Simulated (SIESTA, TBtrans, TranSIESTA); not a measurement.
# 7 atomic layers of Ge(001) between NiSi2(001) leads (relaxed at zero bias, lead layers held): electron transport, part 3 of 5

Which level of theory is enough for the transmission of 7 atomic layers of Ge(001) between NiSi2(001) leads (relaxed at zero bias, lead layers held)? The current runs along the third cell vector; the first and last atoms are layers of the leads.

SIESTA 5.4.2, TranSIESTA 5.4.2 and TBtrans 5.4.2; PBE, numerical atomic orbitals (DZP), PseudoDojo norm-conserving files converted to PSML; other levels are named step by step (the session's first sound run).

So far, conductance (G₀): step 5 (transmission at zero bias, case PBE, DZP) 0.170. Also open channels of the lead: step 5 0.984.

## (7) T(E) at 0 V, case energy shift 0.02 Ry

This step: PBE, numerical atomic orbitals (DZP), PseudoDojo norm-conserving files converted to PSML; open system by non-equilibrium Green functions (TBtrans 5.4.2).

Contents of TBT.fdf:

```
TS.Voltage 0 eV
%block TBT.k
  14 0 0 0.0
  0 14 0 0.0
  0 0 1 0.0
%endblock TBT.k
%block TBT.Contour.line
  from -1.02 eV to 1.02 eV
  delta 0.04 eV
  method mid-rule
%endblock TBT.Contour.line
TBT.T.Bulk true
TBT.DOS.Gf true
TBT.T.Eig 0
TBT.Elecs.Eta 0.0001 eV
%include DEV.fdf
```

Launch:

```
> OMP_NUM_THREADS=1 mpirun -n 8 tbtrans TBT.fdf > short.tbt0.out
```

What it wrote:

```text
[set-up: chosen lines alone; mixer, timer, moment and ruler lines and repeats of a warning are left out throughout]
                           *  WELCOME TO TBtrans  *
reinit: Reading from file TBT.fdf
reinit: System Label: DEV
tbt: Number of transport k-points = 100
tbt: Electronic temperature (reference)             =  300.0000 K
tbt: No applied bias
tbt:           >> Electrodes <<
tbt: >> Left
tbt:   Chemical shift                               =    0.000000 eV
tbt:   Electronic temperature                       =  300.000000 K
[...]
tbt:   Electronic temperature                       =  300.000000 K
tbt:   Electrode self-energy imaginary Eta          =  0.1000E-03 eV
ts:              >> TBtrans contour <<
 Left principal cell is perfect!
 Right principal cell is perfect!
Region (21): [A]-device
  [ 13 -- 33 ]
  [ 1 -- 12 ]
  [ 13 -- 18 ]
  [ 34 -- 45 ]
  [ 28 -- 33 ]
Region (4): [TRI] device region
tbt: [memory] sum of electrode and sparse: 18.428 MB
tbt: Estimated file size of DEV.TBT.nc: 13.532 MB
[...]
Currents (ensure entire Fermi function window):
Left -> Right, V [V] / I [A]:  0.00000     V /  0.00000     A
Left -> Right, V [V] / P [W]:  0.00000     V /  0.00000     W
```

The job ended after 4.9 min (8 MPI ranks of Arm Neoverse V2, shared host; peak memory 0.5 GiB).

One spin. The transmission by energy, zero at the Fermi level:

```csv
energy (eV),transmission
-1.000,0.367
-0.960,0.379
-0.920,0.351
-0.880,0.350
-0.800,0.334
-0.720,0.315
-0.640,0.295
-0.600,0.264
-0.520,0.221
-0.440,0.203
-0.360,0.145
-0.320,0.135
-0.240,0.172
-0.160,0.217
-0.120,0.196
-0.040,0.183
0.000,0.172
0.040,0.178
0.120,0.202
0.160,0.202
0.240,0.173
0.320,0.190
0.360,0.211
0.440,0.197
0.520,0.229
0.600,0.202
0.640,0.230
0.720,0.292
0.760,0.315
0.800,0.300
0.880,0.296
0.920,0.281
1.000,0.309
```

The conductance is 0.178 G0, 4.8 % over that of the case PBE, DZP. Per area that is a resistance of 0.0107 Ω µm², or 8.83 fΩ m² once the contact resistance of the lead's 1.024 channels (thermal mean) is taken off.

## (8) The junction at zero bias, case two zetas on s and p semicore shells

This step: PBE, numerical atomic orbitals (DZP), PseudoDojo norm-conserving files converted to PSML; open system by non-equilibrium Green functions (TranSIESTA 5.4.2).

Changed here: two zetas on s and p semicore shells. A second zeta on the semicore shells lowers the energy and can shift d bands. The electrode was run again at this level first.

Contents of DEV.fdf:

```
SystemLabel DEV
NumberOfAtoms 45
NumberOfSpecies 3
%block ChemicalSpeciesLabel
  1 28 Ni
  2 14 Si
  3 32 Ge
%endblock ChemicalSpeciesLabel
LatticeConstant 1.0 Ang
%block LatticeVectors
  3.846661 0.000000 0.000000
  0.000000 3.846661 0.000000
  0.000000 0.000000 44.632000
%endblock LatticeVectors
AtomicCoordinatesFormat Ang
%block AtomicCoordinatesAndAtomicSpecies
  0.000000 0.000000 0.680000 1
  1.923330 0.000000 2.040000 2
  0.000000 1.923330 2.040000 2
  1.923330 1.923330 3.400000 1
  1.923330 0.000000 4.760000 2
  0.000000 1.923330 4.760000 2
  0.000000 0.000000 6.120000 1
  1.923330 0.000000 7.480000 2
  0.000000 1.923330 7.480000 2
  1.923330 1.923330 8.840000 1
  1.923330 0.000000 10.200000 2
  0.000000 1.923330 10.200000 2
  -0.000000 -0.000001 11.502500 1
  1.923330 -0.000000 12.798784 2
  0.000002 1.923329 12.805565 2
  1.923331 1.923330 14.120530 1
  1.923332 -0.000000 15.339892 2
  0.000002 1.923334 15.499147 2
  0.000000 0.000005 17.133798 3
  1.923330 0.000000 18.736006 3
  1.923330 1.923331 20.192090 3
  -0.000000 1.923331 21.637312 3
  -0.000000 0.000000 23.084628 3
  1.923330 -0.000000 24.542647 3
  1.923330 1.923330 26.152085 3
  1.923331 -0.000000 27.964064 2
  -0.000000 1.923330 27.801378 2
  0.000000 -0.000000 29.193693 1
  1.923331 -0.000000 30.525637 2
  0.000000 1.923330 30.523394 2
  1.923330 1.923330 31.834152 1
  1.923331 -0.000000 33.143003 2
  -0.000000 1.923330 33.143888 2
  0.000000 0.000000 34.432000 1
  1.923330 0.000000 35.792000 2
  0.000000 1.923330 35.792000 2
  1.923330 1.923330 37.152000 1
  1.923330 0.000000 38.512000 2
  0.000000 1.923330 38.512000 2
  0.000000 0.000000 39.872000 1
  1.923330 0.000000 41.232000 2
  0.000000 1.923330 41.232000 2
  1.923330 1.923330 42.592000 1
  1.923330 0.000000 43.952000 2
  0.000000 1.923330 43.952000 2
%endblock AtomicCoordinatesAndAtomicSpecies
XC.Functional GGA
XC.Authors PBE
PAO.BasisSize DZP
PAO.EnergyShift 0.01 Ry
PAO.SplitNorm 0.15
Mesh.Cutoff 300 Ry
ElectronicTemperature 300 K
Spin non-polarized
MaxSCFIterations 200
SCF.MustConverge true
SCF.DM.Tolerance 0.002
SCF.H.Tolerance 0.03 eV
TS.SCF.DM.Tolerance 0.0001
TS.SCF.H.Tolerance 2.205e-04 Ry
SCF.Mixer.Method Pulay
SCF.Mixer.Weight 0.05
SCF.Mixer.History 10
WriteMullikenPop 1
%block PAO.Basis
Ni 4
  n=3 0 2
    0.0 0.0
  n=4 0 2 P 1
    0.0 0.0
  n=3 1 2
    0.0 0.0
  n=3 2 2
    0.0 0.0
%endblock PAO.Basis
%block kgrid.MonkhorstPack
  8 0 0 0.0
  0 8 0 0.0
  0 0 2 0.0
%endblock kgrid.MonkhorstPack
%block TS.Elecs
  Left
  Right
%endblock TS.Elecs
%block TS.Elec.Left
  HS ELEC.TSHS
  DM-init bulk
  chemical-potential Left
  semi-inf-direction -A3
  electrode-position 1
  bulk true
  Eta 0.0001 eV
  Out-of-core true
  tbt.Out-of-core false
%endblock TS.Elec.Left
%block TS.Elec.Right
  HS ELEC.TSHS
  DM-init bulk
  chemical-potential Right
  semi-inf-direction +A3
  electrode-position end -1
  bulk true
  Eta 0.0001 eV
  Out-of-core true
  tbt.Out-of-core false
%endblock TS.Elec.Right
%block TS.ChemPots
  Left
  Right
%endblock TS.ChemPots
%block TS.ChemPot.Left
  mu V/2
  contour.eq
    begin
      C-Left
      T-Left
    end
%endblock TS.ChemPot.Left
%block TS.Contour.C-Left
  part circle
  from -130.0 eV + V/2 to -10 kT + V/2
  points 40
  method g-legendre
%endblock TS.Contour.C-Left
%block TS.Contour.T-Left
  part tail
  from prev to inf
  points 10
  method g-fermi
%endblock TS.Contour.T-Left
%block TS.ChemPot.Right
  mu -V/2
  contour.eq
    begin
      C-Right
      T-Right
    end
%endblock TS.ChemPot.Right
%block TS.Contour.C-Right
  part circle
  from -130.0 eV - V/2 to -10 kT - V/2
  points 40
  method g-legendre
%endblock TS.Contour.C-Right
%block TS.Contour.T-Right
  part tail
  from prev to inf
  points 10
  method g-fermi
%endblock TS.Contour.T-Right
TS.Elecs.Neglect.Principal true
TS.Contours.Eq.Pole 2.5 eV
%block TS.Contours.nEq
  neq
%endblock TS.Contours.nEq
%block TS.Contour.nEq.neq
  part line
  from -|V|/2 - 5 kT to |V|/2 + 5 kT
  delta 0.02 eV
  method mid-rule
%endblock TS.Contour.nEq.neq
Diag.ParallelOverK true
SaveElectrostaticPotential true
DM.UseSaveDM true
SolutionMethod transiesta
TS.Voltage 0 eV
TS.SCF.dQ.Converge false
TS.Contours.nEq.Eta 0.005 eV
```

Launch:

```
> OMP_NUM_THREADS=1 mpirun -n 8 siesta DEV.fdf > semicore.scf0.out
```

What it wrote:

```text
[...]
initatomlists: Number of atoms, orbitals, and projectors:     45   740   810
siesta: k-grid: Number of k-points = 77
ts: Voltage                                         =    0.0000 Volts
Attempting to read DM, EDM from TSDE file... Failed...
Attempting to read DM from file... Failed...
InitMesh: MESH = 48 x 48 x 480 = 1105920
[...]
iscf     Eharris(eV)        E_KS(eV)     FreeEng(eV)     dDmax    Ef(eV) dHmax(eV)
[...]
ts-scf:   43   -87158.136317   -87158.132686   -87158.132686  0.000312 -3.736906  0.002310
[...]
ts-scf:   45   -87158.130245   -87158.132393   -87158.132393  0.000119 -3.736906  0.001746
ts-q:   208.558   102.304     1.644   102.304     1.480 -0.132E-01
ts-scf:   46   -87158.133615   -87158.133004   -87158.133004  0.000066 -3.736906  0.000723
[...]
SCF Convergence by DM+H criterion
max |DM_out - DM_in|         :     0.0000655616
max |H_out - H_in|      (eV) :     0.0007227388
     Q(TS) - Q(dev)          :    -0.0132271380
SCF cycle converged after 46 iterations
Total charge                  [Q]  :    417.98677
Excess charge                [dQ]  : -1.32271E-02
siesta:         Total =  -74787.521490
siesta:         Fermi =      -3.736906
Job completed
```

Run time: 18 min. Hardware: 8 MPI ranks; peak memory 3.2 GiB.

The open region is not held to a fixed charge; it ends 0.013 electron under neutrality, which is small.

## (9) T(E) at 0 V, case two zetas on s and p semicore shells

This step: PBE, numerical atomic orbitals (DZP), PseudoDojo norm-conserving files converted to PSML; open system by non-equilibrium Green functions (TBtrans 5.4.2).

TBT.fdf is that of step 7.

Launch:

```
> OMP_NUM_THREADS=1 mpirun -n 8 tbtrans TBT.fdf > semicore.tbt0.out
```

What it wrote:

```text
[set-up: chosen lines alone; mixer, timer, moment and ruler lines and repeats of a warning are left out throughout]
                           *  WELCOME TO TBtrans  *
reinit: Reading from file TBT.fdf
reinit: System Label: DEV
tbt: Number of transport k-points = 100
tbt: Electronic temperature (reference)             =  300.0000 K
tbt: No applied bias
tbt:           >> Electrodes <<
tbt: >> Left
tbt:   Chemical shift                               =    0.000000 eV
tbt:   Electronic temperature                       =  300.000000 K
[...]
tbt:   Electronic temperature                       =  300.000000 K
tbt:   Electrode self-energy imaginary Eta          =  0.1000E-03 eV
ts:              >> TBtrans contour <<
 Left principal cell is perfect!
 Right principal cell is perfect!
Region (21): [A]-device
  [ 13 -- 33 ]
  [ 1 -- 12 ]
  [ 13 -- 19 ]
  [ 34 -- 45 ]
  [ 26 -- 33 ]
Region (4): [TRI] device region
tbt: [memory] sum of electrode and sparse: 27.640 MB
tbt: Estimated file size of DEV.TBT.nc: 14.466 MB
[...]
Currents (ensure entire Fermi function window):
Left -> Right, V [V] / I [A]:  0.00000     V /  0.00000     A
Left -> Right, V [V] / P [W]:  0.00000     V /  0.00000     W
```

Elapsed: 6.2 min, on 8 MPI ranks; peak memory 0.6 GiB.

One spin. The transmission by energy, zero at the Fermi level:

```csv
energy (eV),transmission
-1.000,0.362
-0.920,0.348
-0.800,0.321
-0.720,0.309
-0.600,0.263
-0.520,0.226
-0.440,0.194
-0.320,0.139
-0.240,0.143
-0.160,0.204
-0.120,0.207
-0.040,0.180
0.000,0.157
0.040,0.174
0.160,0.200
0.240,0.189
0.320,0.179
0.440,0.201
0.520,0.221
0.600,0.212
0.720,0.267
0.800,0.284
0.920,0.276
1.000,0.319
```

The conductance is 0.171 G0, within 0.5 % of that of the case PBE, DZP. Per area that is a resistance of 0.0112 Ω µm², or 9.26 fΩ m² once the contact resistance of the lead's 1.007 channels (thermal mean) is taken off.

## (10) Self-consistent junction, 0 V, case basis SZ

This step: PBE, numerical atomic orbitals (SZ), PseudoDojo norm-conserving files converted to PSML; open system by non-equilibrium Green functions (TranSIESTA 5.4.2).

Changed here: basis SZ. A smaller basis is cheaper as a rule and a larger one more complete; the conductance shows what that is worth. The electrode was run again at this level first.

Edit DEV.fdf of step 8 so:

```diff
@@ -64,3 +64,3 @@
 XC.Authors PBE
-PAO.BasisSize DZP
+PAO.BasisSize SZ
 PAO.EnergyShift 0.01 Ry
@@ -80,13 +80,2 @@
 WriteMullikenPop 1
-%block PAO.Basis
-Ni 4
-  n=3 0 2
-    0.0 0.0
-  n=4 0 2 P 1
-    0.0 0.0
-  n=3 1 2
-    0.0 0.0
-  n=3 2 2
-    0.0 0.0
-%endblock PAO.Basis
 %block kgrid.MonkhorstPack
```

Launch:

```
> OMP_NUM_THREADS=1 mpirun -n 8 siesta DEV.fdf > sz.scf0.out
```

What it wrote:

```text
[...]
initatomlists: Number of atoms, orbitals, and projectors:     45   287   810
siesta: k-grid: Number of k-points = 77
ts: Voltage                                         =    0.0000 Volts
Attempting to read DM, EDM from TSDE file... Failed...
Attempting to read DM from file... Failed...
InitMesh: MESH = 48 x 48 x 480 = 1105920
[...]
iscf     Eharris(eV)        E_KS(eV)     FreeEng(eV)     dDmax    Ef(eV) dHmax(eV)
[...]
ts-scf:   16   -87442.005578   -87442.004721   -87442.004721  0.000104 -2.201222  0.003517
[...]
ts-scf:   18   -87442.009515   -87442.008044   -87442.008044  0.000066 -2.201222  0.003065
ts-q:   209.722   103.848     0.281   103.848     0.165  0.157E-01
ts-scf:   19   -87442.008179   -87442.008122   -87442.008122  0.000033 -2.201222  0.000933
[...]
SCF Convergence by DM+H criterion
max |DM_out - DM_in|         :     0.0000326883
max |H_out - H_in|      (eV) :     0.0009325181
     Q(TS) - Q(dev)          :     0.0157296995
SCF cycle converged after 19 iterations
Total charge                  [Q]  :    418.01573
Excess charge                [dQ]  :  1.57297E-02
siesta:         Total =  -74691.942269
siesta:         Fermi =      -2.201222
Job completed
```

Wall time 61 s (8 MPI ranks); peak memory 1.7 GiB.

The open region is not held to a fixed charge; it ends 0.016 electron over neutrality, which is small.

## (11) T(E) at 0 V, case basis SZ

This step: PBE, numerical atomic orbitals (SZ), PseudoDojo norm-conserving files converted to PSML; open system by non-equilibrium Green functions (TBtrans 5.4.2).

TBT.fdf is that of step 9.

Launch:

```
> OMP_NUM_THREADS=1 mpirun -n 8 tbtrans TBT.fdf > sz.tbt0.out
```

What it wrote:

```text
[set-up: chosen lines alone; mixer, timer, moment and ruler lines and repeats of a warning are left out throughout]
                           *  WELCOME TO TBtrans  *
reinit: Reading from file TBT.fdf
reinit: System Label: DEV
tbt: Number of transport k-points = 100
tbt: Electronic temperature (reference)             =  300.0000 K
tbt: No applied bias
tbt:           >> Electrodes <<
tbt: >> Left
tbt:   Chemical shift                               =    0.000000 eV
tbt:   Electronic temperature                       =  300.000000 K
[...]
tbt:   Electronic temperature                       =  300.000000 K
tbt:   Electrode self-energy imaginary Eta          =  0.1000E-03 eV
ts:              >> TBtrans contour <<
 Left principal cell is perfect!
 Right principal cell is perfect!
Region (21): [A]-device
  [ 13 -- 33 ]
  [ 1 -- 12 ]
  [ 13 -- 19 ]
  [ 34 -- 45 ]
  [ 26 -- 33 ]
Region (4): [TRI] device region
tbt: [memory] sum of electrode and sparse: 4.004 MB
tbt: Estimated file size of DEV.TBT.nc: 5.650 MB
[...]
Currents (ensure entire Fermi function window):
Left -> Right, V [V] / I [A]:  0.00000     V /  0.00000     A
Left -> Right, V [V] / P [W]:  0.00000     V /  0.00000     W
```

It took 25 s on 8 MPI ranks; peak memory 0.32 GiB.

One spin. Transmission against energy, zero at the Fermi level:

energy (eV), transmission and a bar from the least value:
```
   -1.000      0.287 ##############################
   -0.920      0.227 ####################
   -0.880      0.227 ####################
   -0.800      0.179 #############
   -0.720      0.185 ##############
   -0.640      0.159 #########
   -0.600      0.155 #########
   -0.520      0.139 ######
   -0.440      0.114 ##
   -0.360      0.144 #######
   -0.320      0.123 ####
   -0.240      0.100 
   -0.160      0.101 
   -0.120      0.102 
   -0.040      0.129 #####
    0.000      0.154 #########
    0.040      0.161 ##########
    0.120      0.149 ########
    0.160      0.149 ########
    0.240      0.174 ############
    0.320      0.186 ##############
    0.360      0.181 #############
    0.440      0.202 ################
    0.520      0.211 ##################
    0.600      0.263 ##########################
    0.640      0.281 #############################
    0.720      0.287 ##############################
    0.760      0.289 ##############################
    0.800      0.284 #############################
    0.880      0.245 #######################
    0.920      0.246 #######################
    1.000      0.239 ######################
```

The conductance is 0.146 G0, 15 % under that of the case PBE, DZP. Per area that is a resistance of 0.0131 Ω µm², or 11.4 fΩ m² once the contact resistance of the lead's 1.109 channels (thermal mean) is taken off.

## (12) The junction at zero bias, case basis TZP

This step: PBE, numerical atomic orbitals (TZP), PseudoDojo norm-conserving files converted to PSML; open system by non-equilibrium Green functions (TranSIESTA 5.4.2).

Changed here: basis TZP. A smaller basis is cheaper as a rule and a larger one more complete; the conductance shows what that is worth. The electrode was run again at this level first.

Edit DEV.fdf of step 10 so:

```diff
@@ -64,3 +64,3 @@
 XC.Authors PBE
-PAO.BasisSize SZ
+PAO.BasisSize TZP
 PAO.EnergyShift 0.01 Ry
```

Launch:

```
> OMP_NUM_THREADS=1 mpirun -n 8 siesta DEV.fdf > tzp.scf0.out
```

What it wrote:

```text
[...]
initatomlists: Number of atoms, orbitals, and projectors:     45   896   810
siesta: k-grid: Number of k-points = 77
ts: Voltage                                         =    0.0000 Volts
Attempting to read DM, EDM from TSDE file... Failed...
Attempting to read DM from file... Failed...
InitMesh: MESH = 48 x 48 x 480 = 1105920
[...]
iscf     Eharris(eV)        E_KS(eV)     FreeEng(eV)     dDmax    Ef(eV) dHmax(eV)
[...]
ts-scf:   53   -87132.700819   -87132.700932   -87132.700932  0.000244 -3.788942  0.002185
[...]
ts-scf:   55   -87132.698591   -87132.702105   -87132.702105  0.000131 -3.788942  0.001672
ts-q:   208.401   102.081     1.817   102.081     1.687 -0.142E-01
ts-scf:   56   -87132.701372   -87132.701738   -87132.701738  0.000075 -3.788942  0.002040
[...]
SCF Convergence by DM+H criterion
max |DM_out - DM_in|         :     0.0000753826
max |H_out - H_in|      (eV) :     0.0020401963
     Q(TS) - Q(dev)          :    -0.0141765866
SCF cycle converged after 56 iterations
Total charge                  [Q]  :    417.98582
Excess charge                [dQ]  : -1.41766E-02
siesta:         Total =  -74788.617628
siesta:         Fermi =      -3.788942
Job completed
```

Elapsed: 32 min, on 8 MPI ranks; peak memory 4 GiB.

The open region is not held to a fixed charge; it ends 0.014 electron under neutrality, which is small.

## (13) Transmission at zero bias, case basis TZP

This step: PBE, numerical atomic orbitals (TZP), PseudoDojo norm-conserving files converted to PSML; open system by non-equilibrium Green functions (TBtrans 5.4.2).

TBT.fdf is that of step 11.

Launch:

```
> OMP_NUM_THREADS=1 mpirun -n 8 tbtrans TBT.fdf > tzp.tbt0.out
```

What it wrote:

```text
[set-up: chosen lines alone; mixer, timer, moment and ruler lines and repeats of a warning are left out throughout]
                           *  WELCOME TO TBtrans  *
reinit: Reading from file TBT.fdf
reinit: System Label: DEV
tbt: Number of transport k-points = 100
tbt: Electronic temperature (reference)             =  300.0000 K
tbt: No applied bias
tbt:           >> Electrodes <<
tbt: >> Left
tbt:   Chemical shift                               =    0.000000 eV
tbt:   Electronic temperature                       =  300.000000 K
[...]
tbt:   Electronic temperature                       =  300.000000 K
tbt:   Electrode self-energy imaginary Eta          =  0.1000E-03 eV
ts:              >> TBtrans contour <<
 Left principal cell is perfect!
 Right principal cell is perfect!
Region (21): [A]-device
  [ 13 -- 33 ]
  [ 1 -- 12 ]
  [ 13 -- 19 ]
  [ 34 -- 45 ]
  [ 26 -- 33 ]
Region (4): [TRI] device region
tbt: [memory] sum of electrode and sparse: 41.936 MB
tbt: Estimated file size of DEV.TBT.nc: 17.502 MB
[...]
Currents (ensure entire Fermi function window):
Left -> Right, V [V] / I [A]:  0.00000     V /  0.00000     A
Left -> Right, V [V] / P [W]:  0.00000     V /  0.00000     W
```

The job ended after 11 min (8 MPI ranks; peak memory 0.75 GiB).

One spin. Transmission against energy, zero at the Fermi level:

```csv
energy (eV),transmission
-1.000,0.360
-0.920,0.362
-0.800,0.320
-0.720,0.311
-0.600,0.280
-0.520,0.221
-0.440,0.201
-0.320,0.127
-0.240,0.160
-0.160,0.215
-0.040,0.188
0.000,0.160
0.040,0.175
0.160,0.214
0.240,0.186
0.320,0.187
0.440,0.204
0.520,0.242
0.600,0.205
0.720,0.274
0.800,0.294
0.920,0.286
1.000,0.321
```

The conductance is 0.174 G0, 2.4 % over that of the case PBE, DZP. Per area that is a resistance of 0.0110 Ω µm², or 9.04 fΩ m² once the contact resistance of the lead's 0.9986 channels (thermal mean) is taken off.

(Continued in part 4 of 5.)

[Logs are printed without paths, hosts, clocks, repeated set-up lines and the standing remarks that a program may print on its own settings, such as how far it seeks lower states.]

[Hosts, paths, dates, database ids (printed as entryN), source tags and the programs' standing remarks are cut or masked in the printed files.]

[The hand estimate by Mott's formula is printed only where it lies within 25 % of the full integral.]
